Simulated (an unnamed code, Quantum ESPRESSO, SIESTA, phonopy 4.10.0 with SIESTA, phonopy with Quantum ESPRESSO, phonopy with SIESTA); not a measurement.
# LiSc (Pm-3m): phonons from several programs, part 2 of 2

Aim: the phonons of LiSc (Pm-3m) from the forces of several programs and bases.

Quantum ESPRESSO 7.5; DFT PBE, plane waves, GBRV ultrasoft pseudopotentials (first level; the others are named where they enter).

So far, highest frequency (cm⁻¹): step 5 (from forces to phonons, Quantum ESPRESSO PBE (own cell)) 358; step 8 (force constants by phonopy, SIESTA PBE DZ (own cell)) 392.

The structure was built from a prototype and need not be the compound's stable phase.

## (10) Displaced cells, SIESTA PBE TZP

Strictly confined atomic orbitals (TZP) keep the basis small; forces then carry an error of the basis and a ripple from the real-space grid.

This step: DFT PBE, numerical atomic orbitals (TZP), PseudoDojo norm-conserving pseudopotentials converted to PSML (SIESTA 5.4.2).

File forces.py:

```python
import os
import numpy as np
from ase.io import read, write
from ase.units import Rydberg
from ase.calculators.siesta import Siesta
from ase.calculators.siesta.parameters import Species
from glob import glob

def calculator(label):
    return Siesta(label='siesta', directory=label, command='mpirun -n 4 siesta < PREFIX.fdf > PREFIX.out', xc='PBE', basis_set='TZP',
                  energy_shift=0.01 * Rydberg, mesh_cutoff=800 * Rydberg, spin='non-polarized', pseudo_path=os.path.abspath('pseudo'), symlink_pseudos=True,
                  species=[Species(symbol=e, basis_set='TZP', pseudopotential=e + '.psml') for e in ['Li', 'Sc']],
                  fdf_arguments={'kgrid.MonkhorstPack': ['5 0 0 0.0', '0 5 0 0.0', '0 0 5 0.0'], 'SCF.DM.Tolerance': 1e-6, 'MaxSCFIterations': 200, 'SCF.MustConverge': True,
                                 'ElectronicTemperature': '0.1 eV', 'SCF.Mixer.Weight': 0.2, 'SCF.Mixer.History': 8, 'Diag.ParallelOverK': True, 'PAO.Polarization.NonPerturbative': True,
                                 'Grid.CellSampling': ['0.5 0.5 0.0', '0.5 0.0 0.5', '0.0 0.5 0.5']})

forces = []
for name in sorted(glob('POSCAR-*')):
    atoms = read(name, format='vasp')
    atoms.calc = calculator(name.replace('POSCAR', 'disp'))
    forces.append(atoms.get_forces())
    print(name, 'energy', round(atoms.get_potential_energy(), 6), 'eV  largest force', round(float(abs(forces[-1]).max()), 5), 'eV/A', flush=True)
np.save('forces.npy', np.array(forces))
```

File POSCAR:

```
Li Sc
 1.0000000000000000
     3.4884989000000002    0.0000000000000000    0.0000000000000000
     0.0000000000000000    3.4884989000000002    0.0000000000000000
     0.0000000000000000    0.0000000000000000    3.4884989000000002
 Li  Sc 
   1   1
Direct
  0.0000000000000000  0.0000000000000000  0.0000000000000000
  0.5000000000000000  0.5000000000000000  0.5000000000000000
```

File displace.py:

```python
import phonopy
from phonopy.interface.calculator import read_crystal_structure, write_supercells_with_displacements

cell, info = read_crystal_structure('POSCAR', interface_mode='vasp')
ph = phonopy.Phonopy(cell, supercell_matrix=[2, 2, 2], primitive_matrix='P')
ph.generate_displacements(distance=0.02)
write_supercells_with_displacements('vasp', ph.supercell, ph.supercells_with_displacements)
ph.save('phonopy_disp.yaml')
print(len(ph.supercells_with_displacements), 'displaced supercells of', len(ph.supercell), 'atoms')
```

Run with:

```
python displace.py
python forces.py
```

Numbers from this step:

```
net force left over, by displaced cell : 3.00e-5, 0.00119 eV/Å
```

The largest force component is 0.052 eV/Å.

## (11) From forces to phonons, SIESTA PBE TZP

File phonons.py:

```python
import numpy as np
import phonopy

ph = phonopy.load('phonopy_disp.yaml', produce_fc=False, is_nac=False)
f = np.load('forces.npy')
ph.forces = f - f.mean(axis=1, keepdims=True)
ph.produce_force_constants()
ph.symmetrize_force_constants()
ph.run_mesh([2, 2, 2], is_gamma_center=True)
for q, w, x in zip(ph.mesh.qpoints, ph.mesh.weights, ph.mesh.frequencies):
    print('q', np.round(q, 4), 'weight', w, 'THz', np.round(x, 3))
ph.run_mesh([15, 15, 15], is_gamma_center=True)
ph.run_thermal_properties(temperatures=[100, 300], cutoff_frequency=0.05)
for t, F, S, C in zip(*ph.thermal_properties.thermal_properties):
    print(f'T {t:.0f} K  F {F:.3f} kJ/mol  S {S:.3f} J/K/mol  Cv {C:.3f} J/K/mol')
```

Run with:

```
python phonons.py
```

Worked out from the results:

```
share of modes beyond 3i cm⁻¹ on the dense interpolated mesh       : 0
mean frequency                                                     : 213.6 cm⁻¹
Debye temperature (second moment)                                  : 447 K
logarithmic mean frequency                                         : 180.6 cm⁻¹
lowest frequency on the path                                       : 0 cm⁻¹
highest optical zone-centre mode (no LO-TO term)                   : 352.2 cm⁻¹
lowest optical zone-centre mode                                    : 352.2 cm⁻¹
lowest mode on the q mesh (acoustic ones at the zone centre apart) : 82.82 cm⁻¹
zero-point energy per atom                                         : 39.72 meV
heat capacity at 300 K                                             : 22.46 J/(mol atoms K)
vibrational entropy at 300 K                                       : 29.85 J/(mol atoms K)
```

No LO-TO term; unit eigenvectors of the mass-weighted matrix. The modes at Γ (shares of kinetic energy by element, %):

```csv
mode,frequency (cm⁻¹),symmetry,Li %,Sc %
1,0.0,T1u,13,87
2,0.0,T1u,13,87
3,0.0,T1u,13,87
4,352.2,T1u,87,13
5,352.2,T1u,87,13
6,352.2,T1u,87,13
```

Frequencies (cm⁻¹) at each irreducible wavevector; negative means imaginary. Frequencies by wavevector:

```csv
q (fractions),star,mode 1,mode 2,mode 3,mode 4,mode 5,mode 6
0 0 0,1,0,0,0,352.2,352.2,352.2
-0.5 0 0,3,104,122,122,306.8,335.8,335.8
-0.5 -0.5 0,3,82.82,87.13,87.13,299.1,299.1,355.4
-0.5 -0.5 -0.5,1,176.4,176.4,176.4,288,288,288
```

The highest mode goes from 358.2 cm⁻¹ in the first level to 355.4 cm⁻¹ in the same cell.

## (12) Side by side: Quantum ESPRESSO PBE GBRV ultrasoft 45 (own cell) and SIESTA PBE TZP

Modes are paired by rank here, not by symmetry.

The SIESTA run has an energy shift of 0.01 Ry.

Worked out from the results:

```yaml
root_mean_square_difference: 4.79 cm⁻¹
largest_difference: 10.3 cm⁻¹
root_mean_square_difference_on_the_path: 4.3 cm⁻¹
largest_difference_on_the_path: 10.3 cm⁻¹
```

The 12 of 21 modes that differ most. Frequencies side by side:

```csv
q (reciprocal lattice),mode,Quantum ESPRESSO PBE GBRV ultrasoft 45 (own cell) (cm⁻¹),SIESTA PBE TZP (cm⁻¹)
0 0 0,4,355.4,352.2
0 0 0,5,355.4,352.2
-0.5 0 0,1,112.5,104
-0.5 -0.5 0,1,93.12,82.82
-0.5 -0.5 0,2,93.21,87.13
-0.5 -0.5 0,3,93.21,87.13
-0.5 -0.5 -0.5,1,181.7,176.4
-0.5 -0.5 -0.5,2,181.7,176.4
-0.5 -0.5 -0.5,3,181.7,176.4
-0.5 -0.5 -0.5,4,292.9,288
-0.5 -0.5 -0.5,5,292.9,288
-0.5 -0.5 -0.5,6,292.9,288
```

Lines: Quantum ESPRESSO PBE GBRV ultrasoft 45 (own cell). Phonon branches along the path, in cm⁻¹:

```csv
point,branch 1,branch 2,branch 3,branch 4,branch 5,branch 6
Γ,0,0,0,355,355,355
halfway,72,85,85,334,348,348
X,112,124,124,307,339,339
halfway,106,109,110,304,320,349
M,93,93,93,302,302,358
halfway,60,98,120,318,335,348
Γ,0,0,0,355,355,355
halfway,103,103,130,319,328,328
R,182,182,182,293,293,293
halfway,119,128,136,301,321,326
X,112,124,124,307,339,339
R,182,182,182,293,293,293
halfway,142,142,144,298,298,327
M,93,93,93,302,302,358
```

The same for SIESTA PBE TZP:

```csv
point,branch 1,branch 2,branch 3,branch 4,branch 5,branch 6
Γ,0,0,0,352,352,352
X,104,122,122,307,336,336
M,83,87,87,299,299,355
Γ,0,0,0,352,352,352
R,176,176,176,288,288,288
X,104,122,122,307,336,336
R,176,176,176,288,288,288
M,83,87,87,299,299,355
```

Differences on the mesh leave out the acoustic modes at Γ and count each listed wavevector once.

The largest difference on the solved modes is 10.3 cm⁻¹, 2.9 % of the first level's highest frequency, between 93 and 83 cm⁻¹ as paired by rank.

## (13) The ladder

Results are set side by side.

No LO-TO term in any row. Ladder, by row:

```csv
level,volume (Å³/atom),highest (cm⁻¹),mean of the real modes (cm⁻¹),"deepest imaginary point, path included (cm⁻¹; 0: none)",zero-point energy (eV/cell),supercell
Quantum ESPRESSO PBE GBRV ultrasoft 45 (own cell),21.23,358.2,217.4,0,0.08084,2x2x2
SIESTA PBE DZ (own cell),20.9,392.4,236.3,-13.3,–,2x2x2
SIESTA PBE TZP,21.23,355.4,213.6,0,0.07944,2x2x2
```

The highest mode spans 355.4 to 392.4 cm⁻¹ over the rows.

## (14) Results

```
space group after relaxation                                                     : Pm-3m
highest optical zone-centre mode (no LO-TO term) (first level)                   : 355.4 cm⁻¹
lowest mode on the q mesh (acoustic ones at the zone centre apart) (first level) : 93.1 cm⁻¹
zero-point energy per atom (first level)                                         : 40.4 meV
heat capacity at 300 K (first level)                                             : 22.4 J/(mol atoms K)
highest frequency, Quantum ESPRESSO PBE GBRV ultrasoft 45 (own cell)             : 358.2 cm⁻¹
highest frequency, SIESTA PBE DZ (own cell)                                      : 392.4 cm⁻¹
highest frequency, SIESTA PBE TZP                                                : 355.4 cm⁻¹
```

**Reading.** In the first level's cell, SIESTA PBE TZP misses Quantum ESPRESSO PBE GBRV ultrasoft 45 by 1.3 % of its highest frequency (root mean square). Each in its own relaxed cell, SIESTA PBE DZ misses Quantum ESPRESSO PBE GBRV ultrasoft 45 by 8.2 % of its highest frequency (root mean square). With Quantum ESPRESSO PBE, LiSc is stable on the wavevectors solved, and its spectrum reaches 358 cm⁻¹. SIESTA PBE DZ (own cell) and SIESTA PBE TZP stand 9.0 % apart by the same measure. Where modes are paired by rank, a crossing of modes can hide larger changes than these shares show. These are harmonic frequencies at zero temperature: anharmonic shifts and linewidths and thermal expansion are left out. In a metal the frequencies hang on the k mesh and the smearing, most of all near Kohn anomalies. The q mesh stands for a supercell only 7.0 Å across, so branches between the solved wavevectors are rough. The structure is a hypothetical one, built on a prototype. The electrons are smeared by 0.1 eV in the forces, which acts like an electron temperature; in a metal or semimetal, modes can move by several per cent with it and with the k mesh.

[Host names and launcher messages were left out of these logs when they were recorded.]

[Logs are printed without paths, hosts, clocks, repeated set-up lines and the standing remarks that a program may print on its own settings, such as how far it seeks lower states.]

[Hosts, paths, dates, database ids (printed as entryN), source tags and the programs' standing remarks are cut or masked in the printed files.]
